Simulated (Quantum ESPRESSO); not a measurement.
# Strain and the band edges of CdH2 (invented, CdI2 type)

Wanted: volume and shear deformation potentials of CdH2 (invented, CdI2 type), with elastic constants from the same runs. The cell was relaxed beforehand at this level; its volume lies 16.4 % under that of the starting entry.

Method: DFT PBE, scalar-relativistic, plane waves, SG15 norm-conserving pseudopotentials, in Quantum ESPRESSO 7.5.

## Step 1: The starting structure

The structure is trigonal, space group P-3m1 (No. 164). The conventional cell has a = 3.170 Å, b = 3.170 Å, c = 5.156 Å, α = 90.00°, β = 90.00°, γ = 120.00°. Nearest to Cd lie 6 H at 2.09 Å. H has 3 Cd at 2.09 Å nearest. Farther neighbours are not listed.

## Step 2: Ground state

The self-consistent density of the unstrained cell, on which its band runs build.

Input file scf.in:

```
 &control
    calculation='scf',
    prefix='x',
    outdir='./tmp',
    pseudo_dir='./pseudo',
    tprnfor=.true.,
    tstress=.true.,
 /
 &system
    ibrav=0,
    nat=3,
    ntyp=2,
    ecutwfc=60.0,
    occupations='fixed',
    nbnd=13,
 /
 &electrons
    conv_thr=1.0d-12,
    mixing_beta=0.7,
    electron_maxstep=100,
 /
ATOMIC_SPECIES
 Cd    112.4140  Cd.upf
 H       1.0080  H.upf
CELL_PARAMETERS angstrom
     3.169670941    0.000000000    0.000000000
    -1.584835470    2.745015557    0.000000000
     0.000000000    0.000000000    5.156278578
ATOMIC_POSITIONS crystal
 Cd     0.000000000   0.000000000   0.000000000
 H      0.333333333   0.666666667   0.197676118
 H      0.666666667   0.333333333   0.802323882
K_POINTS automatic
 9 9 4 0 0 0
```

Run with:

```bash
OMP_NUM_THREADS=1 mpirun -n 4 pw.x -nk 4 -in scf.in > scf.out
```

The log of the run:

```text
Program PWSCF v.7.5

     This program is part of the open-source Quantum ESPRESSO suite
     for quantum simulation of materials; please cite
         "P. Giannozzi et al., J. Phys.:Condens. Matter 21 395502 (2009);
         "P. Giannozzi et al., J. Phys.:Condens. Matter 29 465901 (2017);
         "P. Giannozzi et al., J. Chem. Phys. 152 154105 (2020);
     in publications or presentations arising from this work. More details at

     Message from routine setup:
[...]
Total force =     0.000012     Total SCF correction =     0.000000

     Computing stress (Cartesian axis) and pressure

          total   stress  (Ry/bohr**3)                   (kbar)     P=       -0.72
  -0.00000444   0.00000000  -0.00000000           -0.65        0.00       -0.00
   0.00000000  -0.00000444  -0.00000000            0.00       -0.65       -0.00
   0.00000000   0.00000000  -0.00000591            0.00        0.00       -0.87

     Writing all to output data dir ./tmp/x.save/ :
     XML data file, charge density, pseudopotentials, collected wavefunctions

   JOB DONE.
[key lines of the parts left out:]
!    total energy              =    -313.11498661 Ry
convergence has been achieved in  10 iterations
```

Elapsed: 6.5 s, on 4 MPI ranks of Arm Neoverse V1, shared host; peak memory 0.09 GiB; 26 s of CPU time.

A gap read on the k-mesh alone can miss the band edges.

Numbers from this step:

```yaml
free_energy: -4260.1464 eV
energy_per_atom: -1420.0488 eV
volume_per_atom: 14.95 Å³
pressure: -0.07233 GPa
gap_on_the_ground_state_mesh: 1.635 eV
```

At this level the gap is 1.63 eV on the k-mesh of the self-consistent run, which can miss the band edges.

## Step 3: Effective masses

Central differences along 13 directions give the curvature at each extremum. Two step lengths are used, which the caption names.

Input file bands.in:

```
 &control
  verbosity = 'high'
    calculation='bands',
    prefix='x',
    outdir='./tmp',
    pseudo_dir='./pseudo',
 /
 &system
  nbnd = 20
    ibrav=0,
    nat=3,
    ntyp=2,
    ecutwfc=60.0,
    occupations='fixed',
 /
 &electrons
  diago_full_acc = .true.
  diago_thr_init = 1.0d-9
    conv_thr=1.0d-12,
    mixing_beta=0.7,
    electron_maxstep=100,
 /
ATOMIC_SPECIES
 Cd    112.4140  Cd.upf
 H       1.0080  H.upf
CELL_PARAMETERS angstrom
     3.169670941    0.000000000    0.000000000
    -1.584835470    2.745015557    0.000000000
     0.000000000    0.000000000    5.156278578
ATOMIC_POSITIONS crystal
 Cd     0.000000000   0.000000000   0.000000000
 H      0.333333333   0.666666667   0.197676118
 H      0.666666667   0.333333333   0.802323882
K_POINTS crystal
 106
   0.333333333  0.333333333  0.000000000 1
   0.353512085  0.323243957  0.000000000 1
   0.333333333  0.350808645  0.000000000 1
   0.333333333  0.333333333  0.032825889 1
   0.347601866  0.338555979  0.000000000 1
   0.347601866  0.313842156  0.000000000 1
   0.347601866  0.326199067  0.023211409 1
   0.347601866  0.326199067 -0.023211409 1
      [... 98 more points cut here ...]
```

Run with:

```bash
OMP_NUM_THREADS=1 mpirun -n 4 pw.x -nk 4 -in bands.in > bands.out
```

The log of the run:

```text
[banner, memory and clock lines left out]
Program PWSCF v.7.5

     Atomic positions and unit cell read from directory:
     ./tmp/x.save/

     Message from routine setup:
     using ibrav=0 with symmetry is DISCOURAGED, use correct ibrav instead

     G-vector sticks info

     bravais-lattice index     =            0
     lattice parameter (alat)  =       5.9898  a.u.
     unit-cell volume          =     302.7554 (a.u.)^3
     number of atoms/cell      =            3
     number of atomic types    =            2
     number of electrons       =        22.00
[...]
16.1314  17.3638  25.5569  25.9561

          k = 0.3333 0.5975 0.0000 (  2394 PWs)   bands (ev):

[...]
16.1054  17.3704  25.5186  25.9918

          k = 0.3333 0.5774 0.0202 (  2394 PWs)   bands (ev):

[...]
15.9523  17.3549  25.7908  25.7908

     [... levels at further points cut ...]
          k = 0.2596 0.3859-0.0233 (  2373 PWs)   bands (ev):

   -96.3775 -57.4350 -57.4252 -57.4125  -2.9862  -2.4721  -2.4156  -2.1759
    -1.9097   1.2575   5.2599   8.6947  10.6959  12.4581  14.0020  15.3997
    18.4008  19.6290  22.3384  24.9822

     XML data file, pseudopotentials, collected wavefunctions
```

It took 11 s on 4 MPI ranks; peak memory 0.09 GiB.

This step gave:

```yaml
gap: 1.601 eV
least_direct_gap_at_the_extrema: 2.835 eV
```

Principal masses from central differences at 0.008 and 0.03 1/Å; none where several bands meet, where no mass tensor could be fitted or where the gap at the point is too small for a parabola; 0.04 and 0.08 1/Å away from Γ, extrapolated to zero step, since the plane-wave count jumps with k. Band extrema:

```tsv
band	point	k1	k2	k3	valleys in the zone	degeneracy	E - E_VBM (eV)	direct gap there (eV)	m1 (m_e)	m2 (m_e)	m3 (m_e)	DOS mass of one valley (m_e)	conductivity mass (m_e)	non-parabolicity (1/eV)
conduction	K	0.3333	0.3333	0	2	1	1.601	2.835	0.224	0.224	2.37	0.493	0.321	-
valence	Γ-K 0.71	0.2363	0.2363	0	6	1	0	3.29	0.353	0.651	2.18	0.794	0.621	-
```

The refined gap is 1.601 eV, 33 meV under the value on the ground-state mesh, which misses an extremum.

## Step 4: Ground state of the strained cell: uniform, +1 %

Uniform scaling of the cell gives the volume potentials and the stiffness against it.

The cell differs from the one that the last finished run ended in (a 3.170 → 3.201 Å, b 3.170 → 3.201 Å, c 5.156 → 5.208 Å).

Input file relax.in:

```
 &control
    calculation='relax',
    prefix='x',
    outdir='./tmp',
    pseudo_dir='./pseudo',
    tprnfor=.true.,
    tstress=.true.,
    forc_conv_thr=1.5d-04,
    etot_conv_thr=1.0d-06,
    nstep=40,
 /
 &system
    ibrav=0,
    nat=3,
    ntyp=2,
    ecutwfc=60.0,
    occupations='fixed',
    nbnd=13,
 /
 &electrons
    conv_thr=1.0d-10,
    mixing_beta=0.7,
    electron_maxstep=100,
 /
 &ions
 /
ATOMIC_SPECIES
 Cd    112.4140  Cd.upf
 H       1.0080  H.upf
CELL_PARAMETERS angstrom
     3.201367651    0.000000000    0.000000000
    -1.600683825    2.772465712    0.000000000
     0.000000000    0.000000000    5.207841364
ATOMIC_POSITIONS crystal
 Cd     0.000000000   0.000000000   0.000000000
 H      0.333333333   0.666666667   0.197676118
 H      0.666666667   0.333333333   0.802323882
K_POINTS automatic
 9 9 4 0 0 0
```

Run with:

```bash
OMP_NUM_THREADS=1 mpirun -n 4 pw.x -nk 4 -in relax.in > relax.out
```

The log of the run:

```text
[banner, memory and clock lines left out]
Program PWSCF v.7.5

     Message from routine setup:
     using ibrav=0 with symmetry is DISCOURAGED, use correct ibrav instead

     G-vector sticks info

     bravais-lattice index     =            0
     lattice parameter (alat)  =       6.0497  a.u.
     unit-cell volume          =     311.9292 (a.u.)^3
     number of atoms/cell      =            3
     number of atomic types    =            2
     number of electrons       =        22.00
[...]
bfgs converged in   8 scf cycles and   7 bfgs steps
     (criteria: energy <  1.0E-06 Ry, force <  1.5E-04 Ry/Bohr)

     End of BFGS Geometry Optimization

     Final energy             =    -313.1148125350 Ry

     File ./tmp/x.bfgs deleted, as requested
Begin final coordinates

ATOMIC_POSITIONS (crystal)
[...]
H                0.3333333330        0.6666666670        0.1925343950
H                0.6666666670        0.3333333330        0.8074656050
End final coordinates

     XML data file, charge density, pseudopotentials, collected wavefunctions
[key lines of the parts left out:]
!    total energy              =    -313.11481254 Ry
convergence has been achieved in   2 iterations
```

It took 24 s on 4 MPI ranks; peak memory 0.14 GiB; 95 s of CPU time.

The steps of the relaxation:

```tsv
step	energy less that of the first step (eV)	largest force (eV/Å)
1	0.0000	0.0887
2	-0.0003	0.0827
3	-0.0006	0.0761
4	-0.0011	0.0661
5	-0.0016	0.0512
6	-0.0021	0.0287
7	-0.0024	0.0001
8	-0.0024	0.0001
```

The atoms that moved most (Å):

```tsv
atom	dx	dy	dz	length
H2	0.000	0.000	-0.027	0.027
H3	0.000	0.000	0.027	0.027
```

The relaxed structure:

```
Cd H
1.0
     3.20137    0.00000    0.00000
    -1.60068    2.77247    0.00000
     0.00000    0.00000    5.20784
Cd H
1 2
Direct
  0.00000 0.00000 0.00000
  0.33333 0.66667 0.19253
  0.66667 0.33333 0.80747
```

The relaxation ends 0.8 meV an atom lower, with a largest force of 1.3e-4 eV/Å.

## Step 5: Strained cell: uniform, +1 %

The levels at the band extrema in this cell.

Input file bands.in:

```
 &control
  verbosity = 'high'
    calculation='bands',
    prefix='x',
    outdir='./tmp',
    pseudo_dir='./pseudo',
 /
 &system
  nbnd = 17
    ibrav=0,
    nat=3,
    ntyp=2,
    ecutwfc=60.0,
    occupations='fixed',
 /
 &electrons
  diago_full_acc = .true.
  diago_thr_init = 1.0d-9
    conv_thr=1.0d-10,
    mixing_beta=0.7,
    electron_maxstep=100,
 /
 ATOMIC_SPECIES
 Cd    112.4140  Cd.upf
 H       1.0080  H.upf
CELL_PARAMETERS angstrom
     3.201367651    0.000000000    0.000000000
    -1.600683825    2.772465712    0.000000000
     0.000000000    0.000000000    5.207841364
ATOMIC_POSITIONS crystal
 Cd     0.000000000   0.000000000   0.000000000
 H      0.333333333   0.666666667   0.192534395
 H      0.666666667   0.333333333   0.807465605
K_POINTS crystal
 4
   0.333333333  0.333333333  0.000000000 1
  -0.472561171  0.236280585  0.000000000 1
  -0.236280585 -0.236280585  0.000000000 1
  -0.236280585  0.472561171  0.000000000 1
```

Run with:

```bash
OMP_NUM_THREADS=1 mpirun -n 4 pw.x -nk 4 -in bands.in > bands.out
```

The log of the run:

```text
[banner, memory and clock lines left out]
Program PWSCF v.7.5

     Atomic positions and unit cell read from directory:
     ./tmp/x.save/

     Message from routine setup:
     using ibrav=0 with symmetry is DISCOURAGED, use correct ibrav instead

     G-vector sticks info

     bravais-lattice index     =            0
     lattice parameter (alat)  =       6.0497  a.u.
     unit-cell volume          =     311.9292 (a.u.)^3
     number of atoms/cell      =            3
     number of atomic types    =            2
     number of electrons       =        22.00
[...]
-2.3168   3.7139   3.7139   6.4835  11.7120  11.7120  12.1739  15.5433
    15.5433

          k =-0.4726-0.0000 0.0000 (  2435 PWs)   bands (ev):

   -96.6815 -57.7336 -57.7255 -57.7173  -3.2252  -2.7528  -2.7134  -2.4841
[...]
18.0572

          k =-0.2363-0.4092 0.0000 (  2435 PWs)   bands (ev):

[...]
18.0572

          k =-0.2363 0.4092 0.0000 (  2435 PWs)   bands (ev):

   -96.6815 -57.7336 -57.7255 -57.7173  -3.2252  -2.7528  -2.7134  -2.4841
    -2.2235   1.0819   4.9497   8.1486  10.2772  12.2233  13.6019  14.7135
    18.0572

     XML data file, pseudopotentials, collected wavefunctions
```

Wall time 1 s (4 MPI ranks); peak memory 0.14 GiB; 3.7 s of CPU time.

From the highest filled level of the list; bands 1 to 11 are filled. Levels at the listed points:

```tsv
k1	k2	k3	band 9 (eV)	band 10 (eV)	band 11 (eV)	band 12 (eV)	band 13 (eV)	band 14 (eV)
0.3333	0.3333	0	-7.266	-1.236	-1.236	1.534	6.762	6.762
-0.4726	0.2363	0	-7.173	-3.868	0	3.199	5.327	7.274
-0.2363	-0.2363	0	-7.173	-3.868	0	3.199	5.327	7.274
-0.2363	0.4726	0	-7.173	-3.868	0	3.199	5.327	7.274
```

## Step 6: Ground state of the strained cell: uniform, -1 %

The same strain reversed: the difference of the two runs gives the linear term.

The cell differs from the one that the last finished run ended in (a 3.201 → 3.138 Å, b 3.201 → 3.138 Å, c 5.208 → 5.105 Å).

relax.in: that of step 4 with these lines changed.

```diff
@@ -30,5 +30,5 @@
 CELL_PARAMETERS angstrom
-     3.201367651    0.000000000    0.000000000
-    -1.600683825    2.772465712    0.000000000
-     0.000000000    0.000000000    5.207841364
+     3.137974232    0.000000000    0.000000000
+    -1.568987116    2.717565401    0.000000000
+     0.000000000    0.000000000    5.104715792
 ATOMIC_POSITIONS crystal
```

Run with:

```bash
OMP_NUM_THREADS=1 mpirun -n 4 pw.x -nk 4 -in relax.in > relax.out
```

The log of the run:

```text
[banner, memory and clock lines left out]
Program PWSCF v.7.5

     Message from routine setup:
     using ibrav=0 with symmetry is DISCOURAGED, use correct ibrav instead

     G-vector sticks info

     bravais-lattice index     =            0
     lattice parameter (alat)  =       5.9299  a.u.
     unit-cell volume          =     293.7633 (a.u.)^3
     number of atoms/cell      =            3
     number of atomic types    =            2
     number of electrons       =        22.00
[...]
bfgs converged in   8 scf cycles and   7 bfgs steps
     (criteria: energy <  1.0E-06 Ry, force <  1.5E-04 Ry/Bohr)

     End of BFGS Geometry Optimization

     Final energy             =    -313.1146994311 Ry

     File ./tmp/x.bfgs deleted, as requested
Begin final coordinates

ATOMIC_POSITIONS (crystal)
[...]
H                0.3333333330        0.6666666670        0.2029457445
H                0.6666666670        0.3333333330        0.7970542555
End final coordinates

     XML data file, charge density, pseudopotentials, collected wavefunctions
[key lines of the parts left out:]
!    total energy              =    -313.11469943 Ry
convergence has been achieved in   2 iterations
```

Run time: 22 s. Hardware: 4 MPI ranks; peak memory 0.14 GiB; 88 s of CPU time.

The steps of the relaxation:

```tsv
step	energy less that of the first step (eV)	largest force (eV/Å)
1	0.0000	0.0959
2	-0.0004	0.0888
3	-0.0007	0.0810
4	-0.0012	0.0694
5	-0.0018	0.0519
6	-0.0024	0.0259
7	-0.0026	0.0001
8	-0.0026	0.0001
```

The atoms that moved most (Å):

```tsv
atom	dx	dy	dz	length
H2	0.000	0.000	0.027	0.027
H3	0.000	0.000	-0.027	0.027
```

The relaxed structure:

```
CELL_PARAMETERS angstrom
3.13797 0.00000 0.00000
-1.56899 2.71757 0.00000
0.00000 0.00000 5.10472
ATOMIC_POSITIONS crystal
Cd 0.00000 0.00000 0.00000
H 0.33333 0.66667 0.20295
H 0.66667 0.33333 0.79705
```

The relaxation ends 0.9 meV an atom lower, with a largest force of 1.2e-4 eV/Å.

## Step 7: Strained cell: uniform, -1 %

bands.in: that of step 5 with these lines changed.

```diff
@@ -26,9 +26,9 @@
 CELL_PARAMETERS angstrom
-     3.201367651    0.000000000    0.000000000
-    -1.600683825    2.772465712    0.000000000
-     0.000000000    0.000000000    5.207841364
+     3.137974232    0.000000000    0.000000000
+    -1.568987116    2.717565401    0.000000000
+     0.000000000    0.000000000    5.104715792
 ATOMIC_POSITIONS crystal
  Cd     0.000000000   0.000000000   0.000000000
- H      0.333333333   0.666666667   0.192534395
- H      0.666666667   0.333333333   0.807465605
+ H      0.333333333   0.666666667   0.202945744
+ H      0.666666667   0.333333333   0.797054256
 K_POINTS crystal
```

Run with:

```bash
OMP_NUM_THREADS=1 mpirun -n 4 pw.x -nk 4 -in bands.in > bands.out
```

The log of the run:

```text
[banner, memory and clock lines left out]
Program PWSCF v.7.5

     Atomic positions and unit cell read from directory:
     ./tmp/x.save/

     Message from routine setup:
     using ibrav=0 with symmetry is DISCOURAGED, use correct ibrav instead

     G-vector sticks info

     bravais-lattice index     =            0
     lattice parameter (alat)  =       5.9299  a.u.
     unit-cell volume          =     293.7633 (a.u.)^3
     number of atoms/cell      =            3
     number of atomic types    =            2
     number of electrons       =        22.00
[...]
-1.6875   4.4173   4.4173   7.3174  12.3915  12.3915  13.0327  16.3154
    16.3154

          k =-0.4726-0.0000 0.0000 (  2317 PWs)   bands (ev):

   -96.0627 -57.1260 -57.1153 -57.0967  -2.6936  -2.1739  -2.1524  -1.8811
[...]
18.9333

          k =-0.2363-0.4092 0.0000 (  2317 PWs)   bands (ev):

[...]
18.9333

          k =-0.2363 0.4092 0.0000 (  2317 PWs)   bands (ev):

   -96.0627 -57.1260 -57.1153 -57.0967  -2.6936  -2.1739  -2.1524  -1.8811
    -1.5912   1.6715   5.6477   9.0289  11.0536  12.7702  14.4552  15.6430
    18.9333

     XML data file, pseudopotentials, collected wavefunctions
```

Run time: 0.96 s. Hardware: 4 MPI ranks; peak memory 0.14 GiB; 3.6 s of CPU time.

From the highest filled level of the list; bands 1 to 11 are filled. Levels at the listed points:

```tsv
k1	k2	k3	band 9 (eV)	band 10 (eV)	band 11 (eV)	band 12 (eV)	band 13 (eV)	band 14 (eV)
0.3333	0.3333	0	-7.335	-1.23	-1.23	1.67	6.744	6.744
-0.4726	0.2363	0	-7.239	-3.976	0	3.381	5.406	7.122
-0.2363	-0.2363	0	-7.239	-3.976	0	3.381	5.406	7.122
-0.2363	0.4726	0	-7.239	-3.976	0	3.381	5.406	7.122
```

## Step 8: Ground state of the strained cell: along x, +1 %

A stretch along x gives the potentials and stresses for that axis.

The cell differs from the one that the last finished run ended in (a 3.138 → 3.201 Å, b 3.138 → 3.178 Å, c 5.105 → 5.156 Å, γ 120.0 → 120.2°).

relax.in: that of step 6 with these lines changed.

```diff
@@ -30,5 +30,5 @@
 CELL_PARAMETERS angstrom
-     3.137974232    0.000000000    0.000000000
-    -1.568987116    2.717565401    0.000000000
-     0.000000000    0.000000000    5.104715792
+     3.201367651    0.000000000    0.000000000
+    -1.600683825    2.745015557    0.000000000
+     0.000000000    0.000000000    5.156278578
 ATOMIC_POSITIONS crystal
```

Run with:

```bash
OMP_NUM_THREADS=1 mpirun -n 4 pw.x -nk 4 -in relax.in > relax.out
```

The log of the run:

```text
[banner, memory and clock lines left out]
Program PWSCF v.7.5

     Message from routine setup:
     using ibrav=0 with symmetry is DISCOURAGED, use correct ibrav instead

     G-vector sticks info

     bravais-lattice index     =            0
     lattice parameter (alat)  =       6.0497  a.u.
     unit-cell volume          =     305.7830 (a.u.)^3
     number of atoms/cell      =            3
     number of atomic types    =            2
     number of electrons       =        22.00
[...]
bfgs converged in   8 scf cycles and   7 bfgs steps
     (criteria: energy <  1.0E-06 Ry, force <  1.5E-04 Ry/Bohr)

     End of BFGS Geometry Optimization

     Final energy             =    -313.1149387199 Ry

     File ./tmp/x.bfgs deleted, as requested
Begin final coordinates

ATOMIC_POSITIONS (crystal)
[...]
H                0.3328281829        0.6656563668        0.1960357906
H                0.6671718171        0.3343436332        0.8039642094
End final coordinates

     XML data file, charge density, pseudopotentials, collected wavefunctions
[key lines of the parts left out:]
!    total energy              =    -313.11493872 Ry
convergence has been achieved in   3 iterations
```

The job ended after 48 s (4 MPI ranks; peak memory 0.14 GiB; 3.2 min of CPU time).

The steps of the relaxation:

```tsv
step	energy less that of the first step (eV)	largest force (eV/Å)
1	0.0000	0.0296
2	0.0000	0.0275
3	-0.0001	0.0253
4	-0.0001	0.0220
5	-0.0002	0.0170
6	-0.0002	0.0095
7	-0.0003	0.0015
8	-0.0003	0.0014
```

The relaxed structure:

```
CELL_PARAMETERS angstrom
3.20137 0.00000 0.00000
-1.60068 2.74502 0.00000
0.00000 0.00000 5.15628
ATOMIC_POSITIONS crystal
Cd 0.00000 0.00000 0.00000
H 0.33283 0.66566 0.19604
H 0.66717 0.33434 0.80396
```

First to last step the energy falls by 0.000 eV; the largest move, 0.009 Å, is that of H3 and 1 other atom alike.

(Part 1 of 2 ends here.)

[Launcher and loader lines and one remark on files are left out of these logs.]

[Logs are printed without paths, hosts, clocks, repeated set-up lines and the standing remarks that a program may print on its own settings, such as how far it seeks lower states.]

[Hosts, paths, dates, database ids (printed as entryN), source tags and the programs' standing remarks are cut or masked in the printed files.]
